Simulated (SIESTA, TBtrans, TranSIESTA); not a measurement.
# Transport through 5 layers of Rh in Ni(100), on the host's in-plane sites, part 2 of 4

Aim: the magnetoresistance of 5 layers of Rh in Ni(100), on the host's in-plane sites. The current runs along the third cell vector; the first and last atoms are layers of the leads.

SIESTA 5.4.2, TranSIESTA 5.4.2 and TBtrans 5.4.2; PBE, numerical atomic orbitals (SZP), PseudoDojo norm-conserving files converted to PSML; Green functions with half-infinite leads (the session's first sound run).

So far. Step 2 (The electrode): SIESTA lists orbital radii in bohr. The longest on the lead's atoms, 6.17 bohr, is 3.26 Å, so two such orbitals overlap up to 6.53 Å; the nearest atoms of layers two apart are 8.97 Å apart. The projectors of the pseudopotentials let the Hamiltonian reach a little farther than the overlap.

## (3) The junction at zero bias, case parallel

This step: PBE, numerical atomic orbitals (SZP), PseudoDojo norm-conserving files converted to PSML; open system by non-equilibrium Green functions (TranSIESTA 5.4.2).

Now the junction itself. A periodic cycle gives a start, then the density is found from Green functions with open boundaries, summed on a complex contour that starts below the deepest valence shell.

Contents of DEV.fdf:

```
SystemLabel DEV
NumberOfAtoms 18
NumberOfSpecies 2
%block ChemicalSpeciesLabel
  1 28 Ni
  2 45 Rh
%endblock ChemicalSpeciesLabel
LatticeConstant 1.0 Ang
%block LatticeVectors
  2.489016 0.000000 0.000000
  0.000000 2.489016 0.000000
  0.000000 0.000000 34.215769
%endblock LatticeVectors
AtomicCoordinatesFormat Ang
%block AtomicCoordinatesAndAtomicSpecies
  0.000000 0.000000 0.880000 1
  1.244508 1.244508 2.640000 1
  0.000000 0.000000 4.400000 1
  1.244508 1.244508 6.160000 1
  0.000000 0.000000 7.920000 1
  1.244508 1.244508 9.680000 1
  0.000000 0.000000 11.693577 2
  1.244508 1.244508 13.960731 2
  0.000000 0.000000 16.227885 2
  1.244508 1.244508 18.495039 2
  0.000000 0.000000 20.762192 2
  1.244508 1.244508 22.775769 1
  0.000000 0.000000 24.535769 1
  1.244508 1.244508 26.295769 1
  0.000000 0.000000 28.055769 1
  1.244508 1.244508 29.815769 1
  0.000000 0.000000 31.575769 1
  1.244508 1.244508 33.335769 1
%endblock AtomicCoordinatesAndAtomicSpecies
%block DM.InitSpin
  1 0.70
  2 0.70
  3 0.70
  4 0.70
  5 0.70
  6 0.70
  12 0.70
  13 0.70
  14 0.70
  15 0.70
  16 0.70
  17 0.70
  18 0.70
%endblock DM.InitSpin
XC.Functional GGA
XC.Authors PBE
PAO.BasisSize SZP
PAO.EnergyShift 0.01 Ry
PAO.SplitNorm 0.15
Mesh.Cutoff 300 Ry
ElectronicTemperature 300 K
Spin polarized
MaxSCFIterations 200
SCF.MustConverge true
SCF.DM.Tolerance 0.002
SCF.H.Tolerance 0.03 eV
TS.SCF.DM.Tolerance 0.0001
TS.SCF.H.Tolerance 2.205e-04 Ry
SCF.Mixer.Method Pulay
SCF.Mixer.Weight 0.05
SCF.Mixer.History 10
WriteMullikenPop 1
%block kgrid.MonkhorstPack
  10 0 0 0.0
  0 10 0 0.0
  0 0 2 0.0
%endblock kgrid.MonkhorstPack
%block TS.Elecs
  Left
  Right
%endblock TS.Elecs
%block TS.Elec.Left
  HS ELEC.TSHS
  DM-init bulk
  chemical-potential Left
  semi-inf-direction -A3
  electrode-position 1
  bulk true
  Eta 0.0001 eV
  Out-of-core true
  tbt.Out-of-core false
%endblock TS.Elec.Left
%block TS.Elec.Right
  HS ELEC.TSHS
  DM-init bulk
  chemical-potential Right
  semi-inf-direction +A3
  electrode-position end -1
  bulk true
  Eta 0.0001 eV
  Out-of-core true
  tbt.Out-of-core false
%endblock TS.Elec.Right
%block TS.ChemPots
  Left
  Right
%endblock TS.ChemPots
%block TS.ChemPot.Left
  mu V/2
  contour.eq
    begin
      C-Left
      T-Left
    end
%endblock TS.ChemPot.Left
%block TS.Contour.C-Left
  part circle
  from -130.0 eV + V/2 to -10 kT + V/2
  points 40
  method g-legendre
%endblock TS.Contour.C-Left
%block TS.Contour.T-Left
  part tail
  from prev to inf
  points 10
  method g-fermi
%endblock TS.Contour.T-Left
%block TS.ChemPot.Right
  mu -V/2
  contour.eq
    begin
      C-Right
      T-Right
    end
%endblock TS.ChemPot.Right
%block TS.Contour.C-Right
  part circle
  from -130.0 eV - V/2 to -10 kT - V/2
  points 40
  method g-legendre
%endblock TS.Contour.C-Right
%block TS.Contour.T-Right
  part tail
  from prev to inf
  points 10
  method g-fermi
%endblock TS.Contour.T-Right
TS.Elecs.Neglect.Principal true
TS.Contours.Eq.Pole 2.5 eV
%block TS.Contours.nEq
  neq
%endblock TS.Contours.nEq
%block TS.Contour.nEq.neq
  part line
  from -|V|/2 - 5 kT to |V|/2 + 5 kT
  delta 0.02 eV
  method mid-rule
%endblock TS.Contour.nEq.neq
Diag.ParallelOverK true
SaveElectrostaticPotential true
DM.UseSaveDM true
SolutionMethod transiesta
TS.Voltage 0 eV
TS.SCF.dQ.Converge false
TS.Contours.nEq.Eta 0.005 eV
```

Run with:

```console
> OMP_NUM_THREADS=1 mpirun -n 4 siesta DEV.fdf > parallel.scf0.out
```

Log:

```text
[set-up: chosen lines alone; mixer, timer, moment and ruler lines and repeats of a warning are left out throughout]
                           *  WELCOME TO SIESTA  *
reinit: Reading from file DEV.fdf
reinit: System Label: DEV
Semicore shell(s) with  8 electrons included in the valence for Ni
Semicore shell(s) with  8 electrons included in the valence for Rh
# WARNING: This information might be incomplete!
siesta: System type = bulk
initatomlists: Number of atoms, orbitals, and projectors:     18   234   324
redata: Spin configuration                          = collinear
redata: Mesh Cutoff                                 =   300.0000 Ry
redata: Max. number of SCF Iter                     =      200
Total number of electrons:   319.000000
siesta: k-grid: Number of k-points = 116
Electrode: Left has very few k-points in the semi-infinite direction, at least 20 is recommended.
ts: Voltage                                         =    0.0000 Volts
ts: Electronic temperature                          =  300.000000 K
ts: Solution method                                 =    BTD
ts:           >> Electrodes <<
ts: >> Left
ts:   Semi-infinite direction for electrode         = negative wrt. E3
ts:   Chemical shift                                =    0.000000 eV
ts:   Electronic temperature                        =  300.000000 K
ts:   Bulk H, S in electrode region                 =    T
ts: >> Right
ts:   Semi-infinite direction for electrode         = positive wrt. E3
ts:   Chemical shift                                =    0.000000 eV
ts:   Electronic temperature                        =  300.000000 K
ts:   Bulk H, S in electrode region                 =    T
ts:            >> Residual contour <<
ts:    Number of poles                              =   16
ts:          >> Equilibrium contour <<
 Left principal cell is perfect!
 Right principal cell is perfect!
Attempting to read DM, EDM from TSDE file... Failed...
Attempting to read DM from file... Failed...
transiesta: Initialization run using siesta
InitMesh: MESH = 30 x 30 x 360 = 324000
InitMesh: Mesh cutoff (required, used) =   300.000   305.953 Ry
[...]
iscf     Eharris(eV)        E_KS(eV)     FreeEng(eV)     dDmax    Ef(eV) dHmax(eV)
   scf:    1   -75157.827272   -75242.275687   -75242.340092  0.917607 -0.882904 98.629875
   scf:    2   -38428.112603   -63295.663217   -63295.710746  0.421452 -2.412485**********
   scf:    3   -75496.027126   -75036.976350   -75037.043997  0.480564 -1.007132116.984101
   scf:    4   -75151.275214   -75220.893268   -75220.958426  0.134746 -1.119020124.462615
   scf:    5   -75262.881019   -75263.885792   -75263.946835  0.038401 -1.422804 32.711971
   scf:    6   -75265.479785   -75265.597412   -75265.658022  0.023519 -1.758654 27.681561
   scf:    7   -75223.673091   -75253.296963   -75253.358372  0.022027 -2.034384 51.166326
   scf:    8   -75253.620683   -75266.293310   -75266.355717  0.068034 -3.241568 69.738614
   scf:    9   -75284.243446   -75278.581142   -75278.645845  0.032944 -3.421643 33.283387
   scf:   10   -75281.900772   -75280.985319   -75281.050793  0.007857 -3.422805  9.784262
   scf:   11   -75281.060073   -75281.039367   -75281.104812  0.002022 -3.413928  8.832868
   scf:   12   -75276.841470   -75279.481696   -75279.546375  0.008923 -3.385168 27.207053
   scf:   13   -75281.051510   -75280.354825   -75280.419824  0.004069 -3.385354 20.206660
   scf:   14   -75281.799138   -75281.293096   -75281.358697  0.008501 -3.348452  7.627721
   scf:   15   -75281.492252   -75281.440309   -75281.505753  0.004208 -3.257019  1.573513
   scf:   16   -75281.424615   -75281.436317   -75281.501872  0.002001 -3.277626  2.122035
   scf:   17   -75281.449479   -75281.449786   -75281.515228  0.001334 -3.252943  0.284312
   scf:   18   -75281.444905   -75281.448400   -75281.513841  0.000500 -3.261616  0.888630
   scf:   19   -75281.447664   -75281.448072   -75281.513515  0.000065 -3.262019  0.969769
   scf:   20   -75281.452318   -75281.450344   -75281.515736  0.000970 -3.256437  0.707258
   scf:   21   -75281.452592   -75281.451636   -75281.517009  0.000863 -3.255823  0.485532
   scf:   22   -75281.452007   -75281.451988   -75281.517361  0.000563 -3.255735  0.497468
   scf:   23   -75281.458577   -75281.455362   -75281.520531  0.003893 -3.246170  0.450063
   scf:   24   -75281.455344   -75281.455437   -75281.520620  0.000283 -3.246922  0.328522
[... further lines left out ...]
ts-q:   174.756    71.762     0.245    71.762     0.237 -0.412E-05  0.100E+02
ts-scf:   13   -86796.344827   -86796.333118   -86796.333118  0.000442 -3.238318  0.016492
ts-q:   174.756    71.762     0.246    71.762     0.237  0.271E-03  0.100E+02
ts-scf:   14   -86796.344456   -86796.338753   -86796.338753  0.000478 -3.238318  0.009658
ts-q:   174.756    71.762     0.246    71.762     0.237  0.258E-03  0.100E+02
ts-scf:   15   -86796.336513   -86796.337634   -86796.337634  0.000139 -3.238318  0.012228
ts-q:   174.755    71.762     0.246    71.762     0.237  0.134E-03  0.101E+02
ts-scf:   16   -86796.341635   -86796.339631   -86796.339631  0.001592 -3.238318  0.024349
ts-q:   174.756    71.762     0.246    71.762     0.237  0.619E-03  0.101E+02
ts-scf:   17   -86796.332059   -86796.335774   -86796.335774  0.001481 -3.238318  0.021068
ts-q:   174.756    71.762     0.246    71.762     0.237  0.395E-03  0.101E+02
ts-scf:   18   -86796.336568   -86796.336199   -86796.336199  0.000246 -3.238318  0.008779
ts-q:   174.756    71.762     0.246    71.762     0.237  0.378E-03  0.101E+02
ts-scf:   19   -86796.340106   -86796.338155   -86796.338155  0.000051 -3.238318  0.012526
ts-q:   174.756    71.762     0.246    71.762     0.237  0.347E-03  0.101E+02
ts-scf:   20   -86796.329132   -86796.333648   -86796.333648  0.000185 -3.238318  0.012987
ts-q:   174.756    71.762     0.245    71.762     0.237  0.489E-03  0.101E+02
ts-scf:   21   -86796.318693   -86796.326139   -86796.326139  0.001328 -3.238318  0.008874
ts-q:   174.756    71.762     0.245    71.762     0.237  0.409E-03  0.101E+02
ts-scf:   22   -86796.325985   -86796.326072   -86796.326072  0.000049 -3.238318  0.004621
ts-q:   174.756    71.762     0.245    71.762     0.237  0.371E-03  0.101E+02
ts-scf:   23   -86796.322270   -86796.324175   -86796.324175  0.000108 -3.238318  0.005759
ts-q:   174.756    71.762     0.245    71.762     0.237  0.400E-03  0.101E+02
ts-scf:   24   -86796.324053   -86796.324111   -86796.324111  0.000065 -3.238318  0.002618
SCF Convergence by DM+H criterion
max |DM_out - DM_in|         :     0.0000652238
max |H_out - H_in|      (eV) :     0.0026183974
     Q(TS) - Q(dev)          :     0.0003998610
SCF cycle converged after 24 iterations
[...]
siesta: E_KS(eV) =           -75281.6070
[...]
Max    0.422486    constrained
[...]
Max    0.422486    constrained
[...]
transiesta: Charge distribution, target =    319.00000
Total charge                  [Q]  :    164.56002    154.44038    319.00040
Device                        [D]  :     89.57474     85.18104
Left                          [E1] :    37.30909     34.45331
Left                 / device [C1] :     0.12619      0.11927
Right                         [E2] :    37.30909     34.45331
Right                / device [C2] :     0.11965      0.11711
Other                         [O]  :      0.12125      0.11635
Excess charge                [dQ]  :  3.99861E-04
[...]
siesta: Final energy (eV):
siesta:  Band Struct. =  -11286.450049
siesta:       Kinetic =   33532.801539
siesta:       Hartree =   37024.067079
siesta:         Edftu =       0.000000
siesta:       Eso     =       0.000000
siesta:    Ext. field =       0.000000
siesta:         Exch. =   -9638.959039
siesta:         Corr. =    -545.553413
siesta:     Bulk bias =       0.000000
siesta:   Exch.-corr. =  -10184.512452
siesta:  Ion-electron = -108840.694924
siesta:       Ion-ion =  -26813.268204
siesta:       Ekinion =       0.000000
siesta: D3 dispersion =       0.000000
siesta:         Total =  -75281.606962
ts:         E-dN  =       0.000000
ts:     Band Stru =   -5923.132626
ts:       Kinetic =   16158.533954
ts:      Ion-elec = -102981.144488
ts:         Total =  -86796.324111
siesta:         Fermi =      -3.238318
siesta: Atomic forces (eV/Ang):
siesta:      1   -0.000000   -0.000000    0.002343
siesta:      2   -0.000000    0.000000   -0.003374
siesta:      3    0.000000   -0.000000   -0.049888
siesta:      4   -0.000000    0.000000    0.124643
siesta:      5    0.000000   -0.000000   -0.179694
siesta:      6    0.000000    0.000000    0.422486
siesta:      7   -0.000000   -0.000000    0.284656
siesta:      8   -0.000000   -0.000000    0.082084
siesta:      9   -0.000000   -0.000000    0.002230
siesta:     10   -0.000000   -0.000000   -0.083774
siesta:     11   -0.000000   -0.000000   -0.289831
siesta:     12    0.000000    0.000000   -0.418557
siesta:     13    0.000000    0.000000    0.101632
siesta:     14    0.000000   -0.000000    0.045967
siesta:     15   -0.000000    0.000000   -0.061104
siesta:     16    0.000000    0.000000    0.021453
siesta:     17   -0.000000    0.000000    0.004200
siesta:     18   -0.000000    0.000000   -0.002026
siesta: ----------------------------------------
siesta:    Tot    0.000000    0.000000    0.003445
[...]
WARNING: BASIS_ENTHALPY and BASIS_HARRIS_ENTHALPY files are deprecated. They will be removed in future releases.
[...]
Mulliken Atomic Populations:
Atom #   charge [q] valence [e]      Sz [e]  Species
     1     0.000000   18.000000    0.715172  Ni
     2    -0.000003   18.000003    0.715170  Ni
     3    -0.000200   18.000200    0.715243  Ni
     4    -0.003729   18.003729    0.716113  Ni
     5    -0.052498   18.052498    0.746034  Ni
     6     0.208148   17.791852    0.734335  Ni
     7    -0.167677   17.167677    0.280387  Rh
     8     0.016078   16.983922    0.078295  Rh
     9    -0.000666   17.000666    0.012678  Rh
    10     0.016075   16.983925    0.078212  Rh
    11    -0.167572   17.167572    0.280417  Rh
    12     0.208839   17.791161    0.733787  Ni
    13    -0.047527   18.047527    0.740491  Ni
    14    -0.010087   18.010087    0.713797  Ni
    15     0.000590   17.999410    0.714156  Ni
    16    -0.000169   18.000169    0.715006  Ni
    17    -0.000002   18.000002    0.715172  Ni
    18    -0.000000   18.000000    0.715172  Ni
-------------------------------------------
 Total    -0.000400               10.119638
[...]
Job completed
Job completed
```

Run time: 4.8 min. Hardware: 4 MPI ranks of Arm Neoverse V2, shared host; peak memory 0.93 GiB.

This step gave:

```
orbitals                         : 234
excess charge of the open region : 4.00e-4 e
```

Mulliken moment by atom:

| atom | Mulliken moment (μB) |
| --- | --- |
| Ni1 | 0.716 |
| Ni2 | 0.716 |
| Ni3 | 0.716 |
| Ni4 | 0.716 |
| Ni5 | 0.746 |
| Ni6 | 0.734 |
| Rh7 | 0.280 |
| Rh8 | 0.078 |
| Rh9 | 0.013 |
| Rh10 | 0.078 |
| Rh11 | 0.280 |
| Ni12 | 0.733 |
| Ni13 | 0.740 |
| Ni14 | 0.714 |
| Ni15 | 0.714 |
| Ni16 | 0.715 |
| Ni17 | 0.716 |
| Ni18 | 0.716 |

The open region is not held to a fixed charge; it ends 4.0e-4 electron over neutrality, which is small.

(Part 2 of 4 ends here.)

[Logs are printed without paths, hosts, clocks, repeated set-up lines and the standing remarks that a program may print on its own settings, such as how far it seeks lower states.]

[Hosts, paths, dates, database ids (printed as entryN), source tags and the programs' standing remarks are cut or masked in the printed files.]

[The hand estimate by Mott's formula is printed only where it lies within 25 % of the full integral.]
